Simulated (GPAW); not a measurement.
# 1T-PbSSe monolayer: work function by functional and basis

How far do functional and basis move the work function of 1T-PbSSe monolayer?

Program: GPAW 26.7.0. Level of theory: GPAW, PAW setups; layer in a repeated cell with vacuum, relaxation of atoms and in-plane cell, in the first sound run; inputs show where later runs differ. Results are calculated unless marked as measured.

This is a report of a sequence of runs, with most program output left out.

## Step 1: Set-up

The cell holds 3 atoms: 1 Se, 1 Pb and 1 S. Its edges and angles: a = 3.521 Å, b = 3.521 Å, c = 16.759 Å, α = 90.0°, β = 90.0°, γ = 120.0°. Vacuum lies along c.

As a file:

```cif
data_structure
_symmetry_space_group_name_H-M 'P 1'
_symmetry_Int_Tables_number 1
_cell_length_a 3.5206
_cell_length_b 3.5206
_cell_length_c 16.7589
_cell_angle_alpha 90.000
_cell_angle_beta 90.000
_cell_angle_gamma 120.000
_cell_volume 179.89
loop_
_atom_site_label
_atom_site_type_symbol
_atom_site_fract_x
_atom_site_fract_y
_atom_site_fract_z
_atom_site_occupancy
Se1 Se 0.66667 0.33333 0.41769 1
Pb2 Pb 0.00000 0.00000 0.50798 1
S3 S 0.33333 0.66667 0.58231 1
```

## Step 2: Relaxing the atoms

Forces are removed first; all later runs use this geometry.

run.py

```python
import json
import numpy as np
from ase import Atoms
from ase.filters import FrechetCellFilter
from ase.optimize import BFGS
from gpaw import GPAW, PW

slab = Atoms(
    ['Se', 'Pb', 'S'],
    positions=[
        [1.76030, 1.01631, 7.00000],
        [0.00000, 0.00000, 8.51315],
        [-0.00000, 2.03261, 9.75892]],
    cell=[[3.52059, 0.0, 0.0], [-1.7603, 3.04892, 0.0], [0.0, 0.0, 16.7589]],
    pbc=[True, True, True])

slab.calc = GPAW(mode=PW(600), xc='PBE', kpts={'size': (9, 9, 1), 'gamma': True},
                 occupations={'name': 'fermi-dirac', 'width': 0.05}, nbands='200%',
                 convergence={'density': 1e-05}, maxiter=200,
                 symmetry={'tolerance': 1e-3}, txt='slab.txt')
result = {}
# The in-plane cell is free; stress needs a cell that repeats along all three vectors
path = []
opt = BFGS(FrechetCellFilter(slab, mask=[1, 1, 0, 0, 0, 1]), maxstep=0.2)
opt.attach(lambda: path.append((slab.get_potential_energy(), slab.positions.tolist(), slab.get_forces().tolist())))
result['relaxed'] = bool(opt.run(fmax=0.02, steps=45))
result['path'] = path
result['cell'] = slab.cell.tolist()
print('in-plane lattice', slab.cell.cellpar().round(4)[[0, 1, 5]])
energy = slab.get_potential_energy()
fermi = slab.calc.get_fermi_level()
v = slab.calc.get_electrostatic_potential().mean((0, 1)) - fermi
n = slab.calc.get_pseudo_density().mean((0, 1))
L = slab.cell[2, 2]
z = np.arange(len(v)) * L / len(v)
low, high = slab.positions[:, 2].min(), slab.positions[:, 2].max()
below, above = np.interp([low - 4.8, high + 4.8], z, v)
slopes = [np.interp(x, z, np.gradient(v, z)) for x in (low - 4.8, high + 4.8)]
eps = np.array([[slab.calc.get_eigenvalues(k, s) for k in range(len(slab.calc.get_ibz_k_points()))]
                for s in range(slab.calc.get_number_of_spins())]) - fermi
top, bottom = eps[eps < 0].max(), eps[eps > 0].min()
dipole = slab.get_dipole_moment()[2]
print(f'energy {energy:.4f} eV, Fermi level {fermi:.4f} eV, dipole {dipole:.5f} e A')
print(f'potential 4.8 A off the faces, from the Fermi level: lower {below:.4f} eV, upper {above:.4f} eV')
print(f'slope of the potential there: lower {slopes[0]:.5f}, upper {slopes[1]:.5f} eV/A')
print(f'nearest levels on the mesh: {top:.4f} and {bottom:.4f} eV')
print('magnetic moment', round(slab.get_magnetic_moment(), 3))
result.update(energy=energy, fermi=fermi, dipole=dipole, below=below, above=above, slopes=slopes, edges=[top, bottom],
              z=z.tolist(), v=v.tolist(), n=n.tolist(), positions=slab.positions.tolist(),
              forces=slab.get_forces(apply_constraint=False).tolist(), moments=slab.get_magnetic_moments().tolist())
json.dump(result, open('result.json', 'w'))
```

The run is started by

```console
$ OMP_NUM_THREADS=1 OPENBLAS_NUM_THREADS=1 python run.py
```

The job ended after 7.7 min (1 thread of Arm Neoverse V2, shared host; peak memory 0.4 GiB).

This step gave:

```yaml
dipole_along_the_normal: -0.03853 e·Å
levels_nearest_the_fermi_level_on_the_mesh: -0.1616, 0.1630 eV from the Fermi level
```

The electrostatic potential energy of an electron (without an applied field's), less the Fermi level, planar mean by z:

| z (Å) | electrostatic potential energy of an electron (without an applied field's), less the Fermi level, planar mean (eV) |
| --- | --- |
| 0.0 | 6.08 |
| 0.5 | 6.06 |
| 1.0 | 6.05 |
| 1.5 | 6.03 |
| 2.0 | 6.02 |
| 2.5 | 6.00 |
| 3.0 | 5.98 |
| 3.5 | 5.97 |
| 4.0 | 5.94 |
| 4.5 | 5.89 |
| 5.0 | 5.73 |
| 5.5 | 5.06 |
| 6.0 | 2.20 |
| 6.5 | -7.49 |
| 7.0 | -10.5 |
| 7.5 | -2.74 |
| 8.0 | -8.07 |
| 8.5 | -16.1 |
| 9.0 | -7.27 |
| 9.5 | -4.12 |
| 10.0 | -10.6 |
| 10.5 | -0.698 |
| 11.0 | 4.67 |
| 11.5 | 5.90 |
| 12.0 | 6.15 |
| 12.5 | 6.20 |
| 13.0 | 6.19 |
| 13.5 | 6.18 |
| 14.0 | 6.16 |
| 14.5 | 6.15 |
| 15.0 | 6.13 |
| 15.5 | 6.12 |
| 16.0 | 6.10 |
| 16.5 | 6.09 |

The pseudo valence density, planar mean by z:

| z (Å) | pseudo valence density, planar mean (e/Å³) |
| --- | --- |
| 3.0 | 2.6e-5 |
| 3.5 | 1.1e-4 |
| 4.0 | 4.9e-4 |
| 4.5 | 0.00216 |
| 5.0 | 0.00964 |
| 5.5 | 0.0424 |
| 6.0 | 0.157 |
| 6.5 | 0.256 |
| 7.0 | 0.252 |
| 7.5 | 0.318 |
| 8.0 | 0.484 |
| 8.5 | 0.945 |
| 9.0 | 0.472 |
| 9.5 | 0.349 |
| 10.0 | 0.273 |
| 10.5 | 0.243 |
| 11.0 | 0.0810 |
| 11.5 | 0.0182 |
| 12.0 | 0.00390 |
| 12.5 | 8.5e-4 |
| 13.0 | 1.9e-4 |
| 13.5 | 4.0e-5 |

The relaxation lowered the energy of the cell by 2.49 eV (energies extrapolated to zero smearing; the optimiser's log prints free energies). The largest force left on a free atom is 0.0047 eV/Å.

## Step 3: The slab's potential

With the geometry fixed, the planar mean of the potential gives the vacuum level on each side.

This step: GPAW, PAW setups; slab in vacuum (GPAW 26.7.0).

The cell differs from the one that the last finished run ended in (c 16.759 → 17.209 Å).

Changes to run.py since step 2:

```diff
@@ -3,4 +3,2 @@
 from ase import Atoms
-from ase.filters import FrechetCellFilter
-from ase.optimize import BFGS
 from gpaw import GPAW, PW
@@ -10,21 +8,14 @@
     positions=[
-        [1.76030, 1.01631, 7.00000],
-        [0.00000, 0.00000, 8.51315],
-        [-0.00000, 2.03261, 9.75892]],
-    cell=[[3.52059, 0.0, 0.0], [-1.7603, 3.04892, 0.0], [0.0, 0.0, 16.7589]],
-    pbc=[True, True, True])
+        [1.96132, 1.13237, 7.00000],
+        [-0.00000, 0.00000, 8.68540],
+        [0.00000, 2.26472, 10.20889]],
+    cell=[[3.92262, 0.0, 0.0], [-1.96131, 3.39709, 0.0], [0.0, 0.0, 17.2089]],
+    pbc=[True, True, False])
 
-slab.calc = GPAW(mode=PW(600), xc='PBE', kpts={'size': (9, 9, 1), 'gamma': True},
+slab.calc = GPAW(mode=PW(400), xc='PBE', kpts={'size': (9, 9, 1), 'gamma': True},
                  occupations={'name': 'fermi-dirac', 'width': 0.05}, nbands='200%',
                  convergence={'density': 1e-05}, maxiter=200,
+                 poissonsolver={'dipolelayer': 'xy'},
                  symmetry={'tolerance': 1e-3}, txt='slab.txt')
 result = {}
-# The in-plane cell is free; stress needs a cell that repeats along all three vectors
-path = []
-opt = BFGS(FrechetCellFilter(slab, mask=[1, 1, 0, 0, 0, 1]), maxstep=0.2)
-opt.attach(lambda: path.append((slab.get_potential_energy(), slab.positions.tolist(), slab.get_forces().tolist())))
-result['relaxed'] = bool(opt.run(fmax=0.02, steps=45))
-result['path'] = path
-result['cell'] = slab.cell.tolist()
-print('in-plane lattice', slab.cell.cellpar().round(4)[[0, 1, 5]])
 energy = slab.get_potential_energy()
```

Elapsed: 20 s, on 1 thread; peak memory 0.2 GiB.

Numbers from this step:

* dipole along the normal: -0.02659 e·Å
* levels nearest the Fermi level on the mesh: -0.1613, 0.1625 eV from the Fermi level
* upper work function: 6.264 eV
* lower work function: 5.902 eV

Table of electrostatic potential energy of an electron (without an applied field's), less the Fermi level, planar mean by z:

| z (Å) | electrostatic potential energy of an electron (without an applied field's), less the Fermi level, planar mean (eV) |
| --- | --- |
| 0 | 6.08 |
| 1 | 5.90 |
| 2 | 5.90 |
| 3 | 5.90 |
| 4 | 5.90 |
| 5 | 5.80 |
| 6 | 3.86 |
| 7 | -12.7 |
| 8 | -4.33 |
| 9 | -11.9 |
| 10 | -8.68 |
| 11 | 3.27 |
| 12 | 6.13 |
| 13 | 6.26 |
| 14 | 6.26 |
| 15 | 6.26 |
| 16 | 6.26 |
| 17 | 6.19 |

The pseudo valence density, planar mean by z:

| z (Å) | pseudo valence density, planar mean (e/Å³) |
| --- | --- |
| 0.00 | 0 |
| 0.43 | 0 |
| 0.86 | 0 |
| 1.29 | 0 |
| 1.94 | 1.8e-6 |
| 2.37 | 3.5e-6 |
| 2.80 | 9.2e-6 |
| 3.23 | 2.9e-5 |
| 3.66 | 9.9e-5 |
| 4.09 | 3.5e-4 |
| 4.52 | 0.00122 |
| 4.95 | 0.00435 |
| 5.59 | 0.0296 |
| 6.02 | 0.0989 |
| 6.45 | 0.247 |
| 6.88 | 0.181 |
| 7.31 | 0.310 |
| 7.74 | 0.317 |
| 8.17 | 0.449 |
| 8.82 | 0.904 |
| 9.25 | 0.433 |
| 9.68 | 0.350 |
| 10.11 | 0.287 |
| 10.54 | 0.280 |
| 10.97 | 0.150 |
| 11.40 | 0.0458 |
| 12.05 | 0.00619 |
| 12.48 | 0.00163 |
| 12.91 | 4.4e-4 |
| 13.34 | 1.2e-4 |
| 13.77 | 3.2e-5 |
| 14.20 | 8.5e-6 |
| 14.63 | 2.3e-6 |
| 15.06 | 0 |
| 15.70 | 0 |
| 16.13 | 0 |
| 16.56 | 0 |
| 16.99 | 0 |

The potential is flat to 1.4e-4 eV/Å where it is read, so the vacuum is wide enough.

## Step 4: Self-consistent run: xc = "RPBE"

The same geometry under RPBE, to see how far the functional moves the levels against the vacuum.

Changes to run.py since step 3:

```diff
@@ -14,3 +14,3 @@
 
-slab.calc = GPAW(mode=PW(400), xc='PBE', kpts={'size': (9, 9, 1), 'gamma': True},
+slab.calc = GPAW(mode=PW(400), xc='RPBE', kpts={'size': (9, 9, 1), 'gamma': True},
                  occupations={'name': 'fermi-dirac', 'width': 0.05}, nbands='200%',
```

Run time: 20 s. Hardware: 1 thread; peak memory 0.2 GiB.

This step gave:

- dipole along the normal: -0.02737 e·Å
- levels nearest the Fermi level on the mesh: -0.1857, 0.1871 eV from the Fermi level
- upper work function: 6.177 eV
- lower work function: 5.805 eV

The electrostatic potential energy of an electron (without an applied field's), less the Fermi level, planar mean by z:

z (Å), electrostatic potential energy of an electron (without an applied field's), less the Fermi level, planar mean (eV) and a bar from the least value:
```
      0.0        6.0 ##############################
      0.5        5.8 #############################
      1.0        5.8 #############################
      1.5        5.8 #############################
      2.0        5.8 #############################
      2.5        5.8 #############################
      3.0        5.8 #############################
      3.5        5.8 #############################
      4.0        5.8 #############################
      4.5        5.8 #############################
      5.0        5.7 #############################
      5.5        5.3 #############################
      6.0        3.8 ###########################
      6.5       -2.5 #################
      7.0      -12.8 ###
      7.5       -4.7 ##############
      8.0       -4.5 ###############
      8.5      -14.6 
      9.0      -12.0 ####
      9.5       -3.8 ################
     10.0       -8.8 ########
     10.5       -5.5 #############
     11.0        3.2 ##########################
     11.5        5.5 #############################
     12.0        6.0 ##############################
     12.5        6.1 ##############################
     13.0        6.2 ##############################
     13.5        6.2 ##############################
     14.0        6.2 ##############################
     14.5        6.2 ##############################
     15.0        6.2 ##############################
     15.5        6.2 ##############################
     16.0        6.2 ##############################
     16.5        6.2 ##############################
     17.0        6.1 ##############################
```

Table of pseudo valence density, planar mean by z:

| z (Å) | pseudo valence density, planar mean (e/Å³) |
| --- | --- |
| 0.00 | 0 |
| 0.43 | 0 |
| 0.86 | 0 |
| 1.29 | 0 |
| 1.94 | 1.9e-6 |
| 2.37 | 3.8e-6 |
| 2.80 | 1.0e-5 |
| 3.23 | 3.2e-5 |
| 3.66 | 1.1e-4 |
| 4.09 | 3.7e-4 |
| 4.52 | 0.00126 |
| 4.95 | 0.00435 |
| 5.59 | 0.0294 |
| 6.02 | 0.0991 |
| 6.45 | 0.247 |
| 6.88 | 0.181 |
| 7.31 | 0.310 |
| 7.74 | 0.317 |
| 8.17 | 0.448 |
| 8.82 | 0.904 |
| 9.25 | 0.432 |
| 9.68 | 0.350 |
| 10.11 | 0.287 |
| 10.54 | 0.280 |
| 10.97 | 0.150 |
| 11.40 | 0.0457 |
| 12.05 | 0.00617 |
| 12.48 | 0.00168 |
| 12.91 | 4.6e-4 |
| 13.34 | 1.3e-4 |
| 13.77 | 3.5e-5 |
| 14.20 | 9.3e-6 |
| 14.63 | 2.5e-6 |
| 15.06 | 0 |
| 15.70 | 0 |
| 16.13 | 0 |
| 16.56 | 0 |
| 16.99 | 0 |

Force by atom:

| atom | x (eV/Å) | y (eV/Å) | z (eV/Å) | size |
| --- | --- | --- | --- | --- |
| Se1 | 0.000 | 0.000 | -0.164 | 0.164 |
| Pb2 | 0.000 | 0.000 | 0.014 | 0.014 |
| S3 | 0.000 | 0.000 | 0.151 | 0.151 |

The upper face's work function is 6.177 eV, against 6.264 eV in the first plane-wave PBE run at this geometry.

## Step 5: OptPBE vdW: xc = "optPBE-vdW"

The same geometry under optPBE-vdW, to see how far the functional moves the levels against the vacuum (the van der Waals functionals take revPBE setups).

Changes to run.py since step 4:

```diff
@@ -14,3 +14,3 @@
 
-slab.calc = GPAW(mode=PW(400), xc='RPBE', kpts={'size': (9, 9, 1), 'gamma': True},
+slab.calc = GPAW(mode=PW(400), xc='optPBE-vdW', kpts={'size': (9, 9, 1), 'gamma': True},
                  occupations={'name': 'fermi-dirac', 'width': 0.05}, nbands='200%',
```

The job ended after 27 s (1 thread; peak memory 0.37 GiB).

This step gave:

```yaml
dipole_along_the_normal: -0.02762 e·Å
levels_nearest_the_fermi_level_on_the_mesh: -0.1623, 0.1635 eV from the Fermi level
upper_work_function: 6.485 eV
lower_work_function: 6.110 eV
```

The upper face's work function is 6.485 eV, against 6.264 eV in the first plane-wave PBE run at this geometry.

## Step 6: Self-consistent run: xc = "LDA"

The same geometry under LDA, to see how far the functional moves the levels against the vacuum.

Changes to run.py since step 5:

```diff
@@ -14,3 +14,3 @@
 
-slab.calc = GPAW(mode=PW(400), xc='optPBE-vdW', kpts={'size': (9, 9, 1), 'gamma': True},
+slab.calc = GPAW(mode=PW(400), xc='LDA', kpts={'size': (9, 9, 1), 'gamma': True},
                  occupations={'name': 'fermi-dirac', 'width': 0.05}, nbands='200%',
```

It took 19 s on 1 thread; peak memory 0.19 GiB.

This step gave:

| Item | Value |
| --- | --- |
| dipole along the normal | -0.02412 e·Å |
| levels nearest the Fermi level on the mesh | -0.1172, 0.1164 eV from the Fermi level |
| upper work function | 6.489 eV |
| lower work function | 6.161 eV |

The upper face's work function is 6.489 eV, against 6.264 eV in the first plane-wave PBE run at this geometry.

## Step 7: Self-consistent run: xc = "revPBE"

The same geometry under revPBE, to see how far the functional moves the levels against the vacuum.

Changes to run.py since step 6:

```diff
@@ -14,3 +14,3 @@
 
-slab.calc = GPAW(mode=PW(400), xc='LDA', kpts={'size': (9, 9, 1), 'gamma': True},
+slab.calc = GPAW(mode=PW(400), xc='revPBE', kpts={'size': (9, 9, 1), 'gamma': True},
                  occupations={'name': 'fermi-dirac', 'width': 0.05}, nbands='200%',
```

Run time: 20 s. Hardware: 1 thread; peak memory 0.2 GiB.

Numbers from this step:

```yaml
dipole_along_the_normal: -0.02702 e·Å
levels_nearest_the_fermi_level_on_the_mesh: -0.1803, 0.1817 eV from the Fermi level
upper_work_function: 6.171 eV
lower_work_function: 5.804 eV
```

The electrostatic potential energy of an electron (without an applied field's), less the Fermi level, planar mean by z:

| z (Å) | electrostatic potential energy of an electron (without an applied field's), less the Fermi level, planar mean (eV) |
| --- | --- |
| 0 | 5.99 |
| 1 | 5.80 |
| 2 | 5.80 |
| 3 | 5.80 |
| 4 | 5.80 |
| 5 | 5.70 |
| 6 | 3.78 |
| 7 | -12.8 |
| 8 | -4.42 |
| 9 | -12.0 |
| 10 | -8.76 |
| 11 | 3.19 |
| 12 | 6.03 |
| 13 | 6.16 |
| 14 | 6.17 |
| 15 | 6.17 |
| 16 | 6.17 |
| 17 | 6.10 |

The upper face's work function is 6.171 eV, against 6.264 eV in the first plane-wave PBE run at this geometry.

## Step 8: Self-consistent run: xc = "vdW-DF2"

The same geometry under vdW-DF2, to see how far the functional moves the levels against the vacuum (the van der Waals functionals take revPBE setups).

Changes to run.py since step 7:

```diff
@@ -14,3 +14,3 @@
 
-slab.calc = GPAW(mode=PW(400), xc='revPBE', kpts={'size': (9, 9, 1), 'gamma': True},
+slab.calc = GPAW(mode=PW(400), xc='vdW-DF2', kpts={'size': (9, 9, 1), 'gamma': True},
                  occupations={'name': 'fermi-dirac', 'width': 0.05}, nbands='200%',
```

It took 27 s on 1 thread; peak memory 0.37 GiB.

This step gave:

* dipole along the normal: -0.02977 e·Å
* levels nearest the Fermi level on the mesh: -0.1369, 0.1394 eV from the Fermi level
* upper work function: 6.658 eV
* lower work function: 6.254 eV

The upper face's work function is 6.658 eV, against 6.264 eV in the first plane-wave PBE run at this geometry.

## Step 9: Real-space grid: mode = "fd"

A real-space grid is a second complete basis, so it checks the plane-wave result.

Changes to run.py since step 8:

```diff
@@ -3,3 +3,3 @@
 from ase import Atoms
-from gpaw import GPAW, PW
+from gpaw import GPAW
 
@@ -14,3 +14,3 @@
 
-slab.calc = GPAW(mode=PW(400), xc='vdW-DF2', kpts={'size': (9, 9, 1), 'gamma': True},
+slab.calc = GPAW(mode='fd', h=0.18, xc='PBE', kpts={'size': (9, 9, 1), 'gamma': True},
                  occupations={'name': 'fermi-dirac', 'width': 0.05}, nbands='200%',
```

It took 85 s on 1 thread; peak memory 0.5 GiB.

This step gave:

```yaml
dipole_along_the_normal: -0.02660 e·Å
levels_nearest_the_fermi_level_on_the_mesh: -0.1622, 0.1638 eV from the Fermi level
upper_work_function: 6.261 eV
lower_work_function: 5.900 eV
```

The electrostatic potential energy of an electron (without an applied field's), less the Fermi level, planar mean by z:

z (Å), electrostatic potential energy of an electron (without an applied field's), less the Fermi level, planar mean (eV) and a bar from the least value:
```
        0        6.1 ##############################
        1        5.9 #############################
        2        5.9 #############################
        3        5.9 #############################
        4        5.9 #############################
        5        5.8 #############################
        6        3.9 ##########################
        7      -12.7 
        8       -4.3 #############
        9      -11.9 #
       10       -8.7 ######
       11        3.3 #########################
       12        6.1 ##############################
       13        6.3 ##############################
       14        6.3 ##############################
       15        6.3 ##############################
       16        6.3 ##############################
       17        6.3 ##############################
```

The upper face's work function is 6.261 eV, against 6.264 eV in the first plane-wave PBE run at this geometry.

(Continued in part 2 of 2.)

[Logs are printed without paths, hosts, clocks, repeated set-up lines and the standing remarks that a program may print on its own settings, such as how far it seeks lower states.]

[Hosts, paths, dates, database ids (printed as entryN), source tags and the programs' standing remarks are cut or masked in the printed files.]
